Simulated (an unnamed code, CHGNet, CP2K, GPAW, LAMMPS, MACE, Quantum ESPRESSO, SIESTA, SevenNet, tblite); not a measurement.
# Running glassy 54P2O5-23K2O-23MgO (mol %) (64 atoms) with CP2K, part 2 of 2

Wanted: CP2K inputs and outputs for glassy 54P2O5-23K2O-23MgO (mol %) (64 atoms), checked against a plane-wave reference.

Program: CP2K 2026.2; the method stands at each step. Banners, paths, timers and routine set-up lines are dropped from the logs unmarked, and long logs keep their key lines alone; longer cuts are marked.

So far. Step 2 (PBE, DZVP-MOLOPT-SR, 1200/50 Ry, OT DIIS): Forces lie 16 % from the reference's. Step 3 (PBE, DZVP-MOLOPT-SR, 1200/50 Ry, TRS4 filter 1e-05, SCF …): Against the first run (16 %), the force difference from the reference is 18 % (10 SCF steps against 38).

## 4. PBE, DZVP-MOLOPT-SR, 1200/50 Ry, TRS4 filter 1e-04, SCF 1e-05

Method: Kohn-Sham DFT, PBE, GTH-PBE pseudopotentials, Gaussian and plane waves, DZVP-MOLOPT-SR-GTH, linear-scaling purification of the density matrix.

input.inp reads:

```
&GLOBAL
  PROJECT cell
  RUN_TYPE ENERGY_FORCE
  PRINT_LEVEL LOW
&END GLOBAL
&FORCE_EVAL
  METHOD QS
  STRESS_TENSOR ANALYTICAL
  &DFT
    BASIS_SET_FILE_NAME BASIS_MOLOPT
    POTENTIAL_FILE_NAME GTH_POTENTIALS
    &MGRID
      CUTOFF 1200
      REL_CUTOFF 50
      NGRIDS 5
    &END MGRID
    &QS
      EPS_DEFAULT 1.0E-10
      LS_SCF T
    &END QS
    &LS_SCF
      PURIFICATION_METHOD TRS4
      EPS_FILTER 1.0E-04
      EPS_SCF 1.0E-05
      MAX_SCF 60
      S_PRECONDITIONER ATOMIC
      MIXING_FRACTION 0.45
      REPORT_ALL_SPARSITIES F
    &END LS_SCF
    &XC
      &XC_FUNCTIONAL PBE
      &END XC_FUNCTIONAL
    &END XC
    &PRINT
      &MULLIKEN ON
      &END MULLIKEN
    &END PRINT
  &END DFT
  &SUBSYS
    &CELL
      A 9.76442 0.00000 0.00000
      B 0.00000 9.76442 0.00000
      C 0.00000 0.00000 9.76442
    &END CELL
    &TOPOLOGY
      COORD_FILE_NAME structure.xyz
      COORD_FILE_FORMAT XYZ
    &END TOPOLOGY
    &KIND P
      BASIS_SET DZVP-MOLOPT-SR-GTH-q5
      POTENTIAL GTH-PBE-q5
    &END KIND
    &KIND K
      BASIS_SET DZVP-MOLOPT-SR-GTH-q9
      POTENTIAL GTH-PBE-q9
    &END KIND
    &KIND Mg
      BASIS_SET DZVP-MOLOPT-SR-GTH-q10
      POTENTIAL GTH-PBE-q10
    &END KIND
    &KIND O
      BASIS_SET DZVP-MOLOPT-SR-GTH-q6
      POTENTIAL GTH-PBE-q6
    &END KIND
  &END SUBSYS
  &PRINT
    &FORCES ON
    &END FORCES
    &STRESS_TENSOR ON
    &END STRESS_TENSOR
  &END PRINT
&END FORCE_EVAL
```

structure.xyz reads:

```xyz
64

P 5.72429 1.16294 0.40962
P 6.67369 4.05223 0.70187
P 9.02047 4.17986 8.42347
P 9.27991 7.68235 1.95933
P 7.66829 2.35625 6.33789
P 2.93714 0.01455 0.90829
P 5.23060 5.64383 4.89715
P 6.63531 9.54013 7.56469
P 2.76978 1.87418 6.77377
P 2.00005 8.62872 6.58180
P 4.30865 2.75269 4.20485
P 4.68458 6.45467 0.56858
P 3.65189 6.19513 7.43287
P 0.06298 0.83994 0.91854
K 9.32766 4.86288 4.99118
K 5.78132 8.86629 3.44860
K 0.90838 4.33775 2.10931
K 2.80532 3.59760 0.36128
K 8.49690 7.54653 5.54844
K 0.98669 1.12164 4.16814
[... 40 atom lines left out ...]
O 1.63417 0.88827 0.77969
O 0.71202 7.03458 2.63376
O 9.13696 5.51895 7.74641
O 7.27508 3.83459 2.04252
```

On the command line:

```console
> OMP_NUM_THREADS=2 cp2k.psmp -i input.inp > output.txt
```

Numbers of over 12 decimals in the logs are rounded to 6 here.

The program printed:

```text
CP2K| version string:                                       CP2K version 2026.2
 CP2K| Input file name                                                 input.inp
 GLOBAL| Basis set file name                                        BASIS_MOLOPT
 GLOBAL| Potential file name                                      GTH_POTENTIALS
 GLOBAL| Run type                                                   ENERGY_FORCE
 GLOBAL| Total number of message passing processes                             1
 GLOBAL| Number of threads for this process                                    2
[... lines left out ...]
 Re-scaling the density matrix to get the right number of electrons
[... lines left out ...]
 SCF run converged in     6 steps.
[... lines left out ...]
      64     O        4          6.496033                             -0.496033
 # Total charge                            400.065570                 -0.065570
 !-----------------------------------------------------------------------------!
 ENERGY| Total FORCE_EVAL ( QS ) energy [hartree]          -1110.734200
 FORCES| Atomic forces [hartree/bohr]
 FORCES|   Atom     x               y               z               |f|
 FORCES|      1  6.43582140E-02 -2.88041430E-02  4.40205679E-02   8.31232143E-02
 FORCES|      2  3.58566739E-02 -6.65112077E-03  3.89213127E-02   5.33367327E-02
 FORCES|      3  5.49139499E-02  8.90072631E-04  2.99017256E-02   6.25335695E-02
[...]
FORCES|     63 -8.27923325E-03  1.95766386E-02 -2.02263339E-02   2.93410134E-02
 FORCES|     64  7.38220570E-03  6.38030855E-03  8.83494269E-03   1.31628838E-02
 FORCES| Sum     2.02900451E-03  1.99198673E-02  4.78301112E-03
 FORCES| Total atomic force                                       2.05862860E-02
 STRESS| Analytical stress tensor [bar]
 STRESS|                        x                   y                   z
 STRESS|      x        5.31229667071E+04   1.97565111423E+03  -9.52057384218E+03
 STRESS|      y        1.97565111423E+03   6.92788384264E+04  -2.51386772953E+03
 STRESS|      z       -9.52057384218E+03  -2.51386772953E+03   5.09874528719E+04
 STRESS| 1/3 Trace                                             5.77964193351E+04
```

Compared with the plane-wave run:

- r.m.s. force component: 1.551 eV/Å
- r.m.s. difference of force components: 419.6 meV/Å
- longest difference of force vectors: 1920 meV/Å
- force difference over r.m.s. force: 32.89 %
- slope of forces against the reference's: 1.185
- correlation of force components: 0.9746
- pressure: 5.78 GPa
- pressure difference: 1.588 GPa
- energy less the same-level run's: 9.085 meV/atom
- r.m.s. force difference from the same-level run: 261.4 meV/Å

This is a coarse setting, run to see what it loses.

Against the first run (16 %), the force difference from the reference is 33 % (6 SCF steps against 38).

The forces add up to 1.1 eV/Å instead of zero, usually a sign of too coarse a grid.

## 5. PBE, DZVP-MOLOPT-SR, 1200/50 Ry, TRS4 filter 1e-06, SCF 1e-06

Method: Kohn-Sham DFT, PBE, GTH-PBE pseudopotentials, Gaussian and plane waves, DZVP-MOLOPT-SR-GTH, linear-scaling purification of the density matrix.

input.inp: that of step 4 with these lines changed.

```diff
@@ -22,4 +22,4 @@
       PURIFICATION_METHOD TRS4
-      EPS_FILTER 1.0E-04
-      EPS_SCF 1.0E-05
+      EPS_FILTER 1.0E-06
+      EPS_SCF 1.0E-06
       MAX_SCF 60
@@ -44,6 +44,29 @@
     &END CELL
-    &TOPOLOGY
-      COORD_FILE_NAME structure.xyz
-      COORD_FILE_FORMAT XYZ
-    &END TOPOLOGY
+    &COORD
+      P 5.72429 1.16294 0.40962
+      P 6.67369 4.05223 0.70187
+      P 9.02047 4.17986 8.42347
+      P 9.27991 7.68235 1.95933
+      P 7.66829 2.35625 6.33789
+      P 2.93714 0.01455 0.90829
+      P 5.23060 5.64383 4.89715
+      P 6.63531 9.54013 7.56469
+      P 2.76978 1.87418 6.77377
+      P 2.00005 8.62872 6.58180
+      P 4.30865 2.75269 4.20485
+      P 4.68458 6.45467 0.56858
+      P 3.65189 6.19513 7.43287
+      P 0.06298 0.83994 0.91854
+      K 9.32766 4.86288 4.99118
+      K 5.78132 8.86629 3.44860
+      K 0.90838 4.33775 2.10931
+      K 2.80532 3.59760 0.36128
+      K 8.49690 7.54653 5.54844
+      K 0.98669 1.12164 4.16814
+[... 40 atom lines left out ...]
+      O 1.63417 0.88827 0.77969
+      O 0.71202 7.03458 2.63376
+      O 9.13696 5.51895 7.74641
+      O 7.27508 3.83459 2.04252
+    &END COORD
     &KIND P
```

The program printed:

```text
CP2K| version string:                                       CP2K version 2026.2
 CP2K| Input file name                                                 input.inp
 GLOBAL| Basis set file name                                        BASIS_MOLOPT
 GLOBAL| Potential file name                                      GTH_POTENTIALS
 GLOBAL| Run type                                                   ENERGY_FORCE
 GLOBAL| Total number of message passing processes                             1
 GLOBAL| Number of threads for this process                                    2
[... lines left out ...]
 Re-scaling the density matrix to get the right number of electrons
[... lines left out ...]
 SCF run converged in    10 steps.
[... lines left out ...]
      64     O        4          6.518922                             -0.518922
 # Total charge                            400.000737                 -0.000737
 !-----------------------------------------------------------------------------!
 ENERGY| Total FORCE_EVAL ( QS ) energy [hartree]          -1110.755321
 FORCES| Atomic forces [hartree/bohr]
 FORCES|   Atom     x               y               z               |f|
 FORCES|      1  5.35507276E-02 -2.44798164E-02  3.07555639E-02   6.64292597E-02
 FORCES|      2  2.78052802E-02 -4.52686602E-03  2.37424405E-02   3.68419543E-02
 FORCES|      3  4.06756218E-02 -2.78202676E-03  2.28439004E-02   4.67342452E-02
[...]
FORCES|     63 -7.26447561E-03  2.03539229E-02 -1.92103221E-02   2.89152427E-02
 FORCES|     64  9.69648982E-03  4.05996157E-03  1.38766749E-02   1.74088284E-02
 FORCES| Sum     2.02948537E-03  1.98738154E-02  4.78413544E-03
 FORCES| Total atomic force                                       2.05420374E-02
 STRESS| Analytical stress tensor [bar]
 STRESS|                        x                   y                   z
 STRESS|      x        4.57248829840E+04   1.28647972701E+03  -6.66467355472E+03
 STRESS|      y        1.28647972701E+03   5.71120468517E+04  -3.11617213786E+03
 STRESS|      z       -6.66467355472E+03  -3.11617213786E+03   4.34705044409E+04
 STRESS| 1/3 Trace                                             4.87691447589E+04
```

Numbers from this run, and their distance from the reference:

* r.m.s. force component: 1.413 eV/Å
* r.m.s. difference of force components: 226.1 meV/Å
* longest difference of force vectors: 891.5 meV/Å
* force difference over r.m.s. force: 17.72 %
* slope of forces against the reference's: 1.098
* correlation of force components: 0.9911
* pressure: 4.877 GPa
* pressure difference: 0.6856 GPa
* energy less the same-level run's: 0.105 meV/atom
* r.m.s. force difference from the same-level run: 40.8 meV/Å

Against the first run (16 %), the force difference from the reference is 18 % (10 SCF steps against 38).

The forces add up to 1.1 eV/Å instead of zero, usually a sign of too coarse a grid.

## 6. PBE, DZVP-MOLOPT-SR, 420/50 Ry, OT DIIS

Method: Kohn-Sham DFT, PBE, GTH-PBE pseudopotentials, Gaussian and plane waves, DZVP-MOLOPT-SR-GTH, orbital transformation.

input.inp: that of step 5 with these lines changed.

```diff
@@ -12,19 +12,26 @@
     &MGRID
-      CUTOFF 1200
+      CUTOFF 420
       REL_CUTOFF 50
-      NGRIDS 5
     &END MGRID
     &QS
-      EPS_DEFAULT 1.0E-10
-      LS_SCF T
+      EPS_DEFAULT 1.0E-12
     &END QS
-    &LS_SCF
-      PURIFICATION_METHOD TRS4
-      EPS_FILTER 1.0E-06
+    &SCF
+      SCF_GUESS ATOMIC
       EPS_SCF 1.0E-06
-      MAX_SCF 60
-      S_PRECONDITIONER ATOMIC
-      MIXING_FRACTION 0.45
-      REPORT_ALL_SPARSITIES F
-    &END LS_SCF
+      MAX_SCF 30
+      &OT
+        MINIMIZER DIIS
+        PRECONDITIONER FULL_ALL
+        ENERGY_GAP 0.001
+      &END OT
+      &OUTER_SCF
+        EPS_SCF 1.0E-06
+        MAX_SCF 8
+      &END OUTER_SCF
+      &PRINT
+        &RESTART OFF
+        &END RESTART
+      &END PRINT
+    &END SCF
     &XC
@@ -36,2 +43,10 @@
       &END MULLIKEN
+      &HIRSHFELD ON
+        SHAPE_FUNCTION DENSITY
+      &END HIRSHFELD
+      &MO_CUBES
+        NHOMO 1
+        NLUMO 4
+        WRITE_CUBE F
+      &END MO_CUBES
     &END PRINT
@@ -45,2 +60,3 @@
     &COORD
+      SCALED
 [... 64 atom lines left out: the same atoms as in the first run ...]
```

The program printed:

```text
CP2K| version string:                                       CP2K version 2026.2
 CP2K| Input file name                                                 input.inp
 GLOBAL| Basis set file name                                        BASIS_MOLOPT
 GLOBAL| Potential file name                                      GTH_POTENTIALS
 GLOBAL| Run type                                                   ENERGY_FORCE
 GLOBAL| Total number of message passing processes                             1
 GLOBAL| Number of threads for this process                                    2
[... lines left out ...]
 Number of electrons:                                                        400
[... lines left out ...]
  Step     Update method    Convergence         Total energy    Change
[... lines left out ...]
  Total energy:                                             -1110.750318
[... lines left out ...]
  Step     Update method    Convergence         Total energy    Change
[... lines left out ...]
  *** SCF run converged in     8 steps ***
[... lines left out ...]
  Total energy:                                             -1110.777084
[... lines left out ...]
  outer SCF loop converged in   2 iterations or   38 steps
[... lines left out ...]
 Fermi Energy [eV] :    2.720930
  Using OT eigensolver for additional unoccupied orbitals spin            1
  Lowest Eigenvalues of the unoccupied subspace spin            1
 OT| Eigensolver reached convergence in 243 iterations
       0.22120812      0.25165197      0.27240424      0.28013955
 HOMO - LUMO gap [eV] :    3.298449
 ENERGY| Total FORCE_EVAL ( QS ) energy [hartree]          -1110.777084
 FORCES| Atomic forces [hartree/bohr]
 FORCES|   Atom     x               y               z               |f|
 FORCES|      1  5.17321622E-02 -2.34753365E-02  2.82984383E-02   6.34673903E-02
 FORCES|      2  2.63238079E-02 -4.01210299E-03  2.11130232E-02   3.39823422E-02
 FORCES|      3  3.79610434E-02 -2.80052479E-03  2.15462917E-02   4.37393009E-02
[...]
FORCES|     63 -6.56298711E-03  2.29296764E-02 -2.23315063E-02   3.26732158E-02
 FORCES|     64  7.74204547E-03  1.50548471E-03  1.27931169E-02   1.50289584E-02
 FORCES| Sum    -2.83270786E-02 -9.06780252E-02  4.63695401E-02
 FORCES| Total atomic force                                       1.05712165E-01
 STRESS| Analytical stress tensor [bar]
 STRESS|                        x                   y                   z
 STRESS|      x        4.40319827529E+04   1.36785070936E+03  -6.18641379639E+03
 STRESS|      y        1.36785070936E+03   5.80646522726E+04  -3.18479581770E+03
 STRESS|      z       -6.18641379639E+03  -3.18479581770E+03   4.32652359820E+04
 STRESS| 1/3 Trace                                             4.84539570025E+04
```

Against the reference:

| Item | Value |
| --- | --- |
| r.m.s. force component | 1.456 eV/Å |
| r.m.s. difference of force components | 451.6 meV/Å |
| longest difference of force vectors | 4012 meV/Å |
| force difference over r.m.s. force | 35.4 % |
| slope of forces against the reference's | 1.089 |
| correlation of force components | 0.9539 |
| gap (highest filled to lowest empty level) | 3.298 eV |
| gap difference | -0.2424 eV |
| pressure | 4.845 GPa |
| pressure difference | 0.6541 GPa |
| energy less the same-level run's | -9.148 meV/atom |
| r.m.s. force difference from the same-level run | 404.4 meV/Å |

This is a coarse setting, run to see what it loses.

Against the first run (16 %), the force difference from the reference is 35 %: the grid matters here.

The difference per atom is largest on Mg (3.2 eV/Å on average, against 0.50 on P). The forces add up to 5.4 eV/Å instead of zero, usually a sign of too coarse a grid.

## 7. The ladder

Differences are against the plane-wave reference, forces as r.m.s. over components; share is that over the reference's r.m.s. force, slope the least-squares factor from reference forces to these. Total energies of different programs have different zeros and aren't compared.

| run | Δ force, r.m.s. (meV/Å) | share (%) | slope | Δ pressure (GPa) | Δ gap (eV) | cores |
| --- | --- | --- | --- | --- | --- | --- |
| reference | - | - | - | - | - | 2 |
| CP2K PBE, DZVP-MOLOPT-SR, 1200/50 Ry, OT DIIS | 202 | 15.9 | 1.085 | 0.570 | -0.235 | 2 |
| CP2K PBE, DZVP-MOLOPT-SR, 1200/50 Ry, TRS4 filter 1e-05, SCF 1e-06 | 226 | 17.7 | 1.098 | 0.686 | - | 2 |
| CP2K PBE, DZVP-MOLOPT-SR, 1200/50 Ry, TRS4 filter 1e-04, SCF 1e-05 (coarse) | 420 | 32.9 | 1.185 | 1.59 | - | 2 |
| CP2K PBE, DZVP-MOLOPT-SR, 1200/50 Ry, TRS4 filter 1e-06, SCF 1e-06 | 226 | 17.7 | 1.098 | 0.686 | - | 2 |
| CP2K PBE, DZVP-MOLOPT-SR, 420/50 Ry, OT DIIS (coarse) | 452 | 35.4 | 1.089 | 0.654 | -0.242 | 2 |

Rows marked coarse were listed beforehand as settings not expected to be converged; some can still land near the reference.

Mean charges by element (e), by run and scheme:

| run | scheme | P | K | Mg | O |
| --- | --- | --- | --- | --- | --- |
| CP2K PBE, DZVP-MOLOPT-SR, 1200/50 Ry, OT DIIS | Mulliken | +0.72 | +0.65 | +1.34 | -0.44 |
| CP2K PBE, DZVP-MOLOPT-SR, 1200/50 Ry, OT DIIS | Hirshfeld | +0.51 | +0.35 | +0.60 | -0.27 |
| CP2K PBE, DZVP-MOLOPT-SR, 1200/50 Ry, TRS4 filter 1e-05, SCF 1e-06 | Mulliken | +0.71 | +0.65 | +1.34 | -0.44 |
| CP2K PBE, DZVP-MOLOPT-SR, 1200/50 Ry, TRS4 filter 1e-06, SCF 1e-06 | Mulliken | +0.71 | +0.65 | +1.34 | -0.44 |

Within one program, basis, potentials and functional, energies share a zero. Each run against its twin at the usual cutoff or grid and solver:

```csv
run,twin,Δ energy (meV/atom),"Δ force, r.m.s. (meV/Å)"
"CP2K PBE, DZVP-MOLOPT-SR, 1200/50 Ry, TRS4 filter 1e-05, SCF 1e-06","DZVP-MOLOPT-SR, 1200/50 Ry, OT DIIS",0.0713,40.8
"CP2K PBE, DZVP-MOLOPT-SR, 1200/50 Ry, TRS4 filter 1e-04, SCF 1e-05","DZVP-MOLOPT-SR, 1200/50 Ry, OT DIIS",9.09,261
"CP2K PBE, DZVP-MOLOPT-SR, 1200/50 Ry, TRS4 filter 1e-06, SCF 1e-06","DZVP-MOLOPT-SR, 1200/50 Ry, OT DIIS",0.105,40.8
"CP2K PBE, DZVP-MOLOPT-SR, 420/50 Ry, OT DIIS","DZVP-MOLOPT-SR, 1200/50 Ry, OT DIIS",-9.15,404
```

Further runs of this program without a result: CP2K GFN1-xTB, OT DIIS (not converged).

## 8. Outcome

| Item | Value |
| --- | --- |
| nearest in forces | CP2K PBE, DZVP-MOLOPT-SR, 1200/50 Ry, OT DIIS, 16 % |

**Reading.** The PBE runs in local orbitals, coarse settings apart, differ by 16 % (CP2K PBE, DZVP-MOLOPT-SR, 1200/50 Ry, OT DIIS) to 18 % (CP2K PBE, DZVP-MOLOPT-SR, 1200/50 Ry, TRS4 filter 1e-06, SCF 1e-06); basis, grid and potentials can all enter. Runs with settings chosen to be coarse differ by 33 % (CP2K PBE, DZVP-MOLOPT-SR, 1200/50 Ry, TRS4 filter 1e-04, SCF 1e-05) to 35 % (CP2K PBE, DZVP-MOLOPT-SR, 420/50 Ry, OT DIIS), their programs' other errors included. CP2K PBE, DZVP-MOLOPT-SR, 1200/50 Ry, TRS4 filter 1e-04, SCF 1e-05 stiffens the forces by a factor of 1.18 while following their directions (correlation 0.975); the slopes of the 5 CP2K runs lie between 1.08 and 1.18. At the same functional, the gap of these runs lies 0.24 eV below the reference's 3.54 eV. In pressure, CP2K PBE, DZVP-MOLOPT-SR, 1200/50 Ry, TRS4 filter 1e-04, SCF 1e-05 misses by +1.6 GPa, at the same functional. Charges hang on scheme and program or settings: among these rows the mean for Mg runs from +0.60 to +1.34 e. With TRS4, tightening the sparsity filter from 1e-04 to 1e-06, and the SCF threshold with it, takes the force difference from the cubic solver from 261 to 41 meV/Å. The potentials hold different valence shells: 376 electrons in the reference, 400 in CP2K with DZVP-MOLOPT-SR; this bears on differences. The reference's pressure holds the uncorrected Pulay stress of its 60 Ry basis, so small pressure differences, and their order, may be the reference's own error. The quench rate of 6 K/ps is many orders above laboratory rates, so the cell is likely richer in defects and strain than a real sample. The network of bonds at the start is that of the classical potential that made the cell, and needn't be the one that DFT or experiment would give. The reference's pressure of 4.2 GPa belongs to a cell and atoms that aren't relaxed at this level. The electronic-structure runs sample only Γ, in a cell whose shortest periodic width is 10 Å.

[Also dropped from logs without a mark: logging warnings of Python, and SIESTA's first energy breakdown and zero terms.]

[Logs are printed without paths, hosts, clocks, repeated set-up lines and the standing remarks that a program may print on its own settings, such as how far it seeks lower states.]

[Hosts, paths, dates, database ids (printed as entryN), source tags and the programs' standing remarks are cut or masked in the printed files.]

[This study's Quantum ESPRESSO runs used version 7.5.]
